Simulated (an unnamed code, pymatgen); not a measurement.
## What does Na6GeSb look like in a diffractometer?

Space group P-6m2 (no. 187), a = 5.2880 Å, c = 9.5846 Å.

| site | atom | x | y | z |
| --- | --- | --- | --- | --- |
| 1b | Sb | 0 | 0 | 1/2 |
| 1e | Ge | 2/3 | 1/3 | 0 |
| 2i | Na | 2/3 | 1/3 | 0.3289 |
| 2g | Na | 0 | 0 | 0.1704 |
| 1d | Na | 1/3 | 2/3 | 1/2 |
| 1c | Na | 1/3 | 2/3 | 0 |

The structure is made up (other elements in a known structure type) and was relaxed with DFT (PBE) in that symmetry; it need not be stable.

Give the powder pattern for Cu Kα (mean) X-rays, λ = 1.54184 Å, 2θ from 0° to 50° (lines of intensity 1 or more; isotropic B of 0.92 Å² (Sb), 0.9 Å² (Ge) and 1.14 Å² (Na)).

```tsv
2θ (°)	d (Å)	I	hkl
9.227	9.5847	11.9	001
18.514	4.7923	46.2	002
19.383	4.5795	37.7	100
21.505	4.1321	89.8	101
26.929	3.3109	6.1	102
33.904	2.6440	92.6	110
34.221	2.6202	100.0	103
35.211	2.5488	2.9	111
37.535	2.3962	8.2	004
38.903	2.3150	39.0	112
39.350	2.2898	5.7	200
40.505	2.2271	16.3	201
42.583	2.1231	1.9	104
43.818	2.0660	1.6	202
44.478	2.0369	1.4	113
48.940	1.8611	32.8	203
```

The strongest lines are 103 at 34.22°, 110 at 33.90° and 101 at 21.50°. Calculated with pymatgen: kinematic powder X-ray diffraction, neutral independent atoms without anomalous dispersion, Lorentz-polarisation factor of an unpolarised beam without monochromator.

Intensity goes as |F|² × multiplicity × Lorentz-polarisation factor, with F = Σ f exp(−B s²) × Σ exp 2πi(hx + ky + lz) over the elements, s = sin θ/λ (f in electrons):

| hkl | s (Å⁻¹) | Sb: f·T × phase sum | Ge: f·T × phase sum | Na: f·T × phase sum | abs F | m | LP | I |
| --- | --- | --- | --- | --- | --- | --- | --- | --- |
| 103 | 0.191 | 40.16 × (-1.00) | 25.09 × (-0.50-0.87i) | 8.11 × (-2.99-1.73i) | 84.9 | 12 | 20.4 | 100.0 |
| 001 | 0.052 | 49.70 × (-1.00) | 31.14 × (1.00) | 10.50 × (0.01) | 18.5 | 2 | 306.2 | 11.9 |
| 002 | 0.104 | 46.51 × (1.00) | 29.07 × (1.00) | 9.57 × (-0.18) | 73.9 | 2 | 74.4 | 46.2 |

For 103, |F| is 74 % of what all atoms in phase would give; for 001 it is 13 %.

Predict the lines for neutrons of λ = 1.909 Å, 5° to 80° (lines of intensity 1 or more), with no thermal factor.

| 2θ (°) | d (Å) | I | hkl |
| --- | --- | --- | --- |
| 11.431 | 9.5847 | 2.3 | 001 |
| 22.977 | 4.7923 | 14.2 | 002 |
| 24.060 | 4.5795 | 11.9 | 100 |
| 26.711 | 4.1321 | 13.6 | 101 |
| 33.511 | 3.3109 | 5.7 | 102 |
| 42.324 | 2.6440 | 100.0 | 110 |
| 42.726 | 2.6202 | 93.4 | 103 |
| 43.986 | 2.5488 | 1.0 | 111 |
| 46.950 | 2.3962 | 5.0 | 004 |
| 48.699 | 2.3150 | 21.4 | 112 |
| 49.272 | 2.2898 | 3.2 | 200 |
| 50.756 | 2.2271 | 4.2 | 201 |
| 53.433 | 2.1231 | 1.8 | 104 |
| 55.032 | 2.0660 | 2.4 | 202 |
| 61.709 | 1.8611 | 51.1 | 203 |
| 65.040 | 1.7755 | 18.0 | 114 |
| 65.339 | 1.7683 | 1.6 | 105 |
| 66.933 | 1.7309 | 4.0 | 210 |
| 68.162 | 1.7033 | 5.4 | 211 |
| 70.421 | 1.6554 | 1.2 | 204 |
| 71.792 | 1.6280 | 3.3 | 212 |
| 73.385 | 1.5974 | 14.0 | 006 |
| 77.406 | 1.5265 | 39.8 | 300 |
| 77.684 | 1.5219 | 75.3 | 213 |
| 78.518 | 1.5083 | 3.2 | 106 |

The strongest lines are 110 at 42.32°, 103 at 42.73° and 213 at 77.68°. Calculated with pymatgen: kinematic powder neutron diffraction, constant wavelength, bound coherent scattering lengths of natural elements, Lorentz factor 1/(sin² θ cos θ), nuclear scattering alone.

Intensity goes as |F|² × multiplicity × Lorentz factor, with F = Σ b exp(−B s²) × Σ exp 2πi(hx + ky + lz) over the elements, s = sin θ/λ (b in fm):

| hkl | s (Å⁻¹) | Sb: b·T × phase sum | Ge: b·T × phase sum | Na: b·T × phase sum | abs F | m | L | I |
| --- | --- | --- | --- | --- | --- | --- | --- | --- |
| 110 | 0.189 | 5.57 × (1.00) | 8.19 × (1.00) | 3.63 × (6.00) | 35.5 | 6 | 8.2 | 100.0 |
| 111 | 0.196 | 5.57 × (-1.00) | 8.19 × (1.00) | 3.63 × (0.01) | 2.6 | 12 | 7.7 | 1.0 |
| 004 | 0.209 | 5.57 × (1.00) | 8.19 × (1.00) | 3.63 × (0.37) | 15.1 | 2 | 6.9 | 5.0 |

For 110, |F| is 100 % of what all atoms in phase would give; for 111 it is 7 %.

Scattering powers: Sb Z = 51, b = 5.57 fm, Ge Z = 32, b = 8.185 fm and Na Z = 11, b = 3.63 fm.

Wall times of the underlying runs (Na6GeSb), all on 4 threads of Arm Neoverse V1, shared host:

| program | run | level | atoms | k-mesh | cutoff | wall time |
| --- | --- | --- | --- | --- | --- | --- |
| pymatgen | X-ray powder pattern | – | – | – | – | 1.6 s |
| pymatgen | neutron powder pattern | – | – | – | – | 1.6 s |
| unnamed code | cell relaxation | PBE | 8 | 6×6×3 | 420 eV | 24 s |

[Logs are printed without paths, hosts, clocks, repeated set-up lines and the standing remarks that a program may print on its own settings, such as how far it seeks lower states.]

[A formula made up here can match a known compound.]
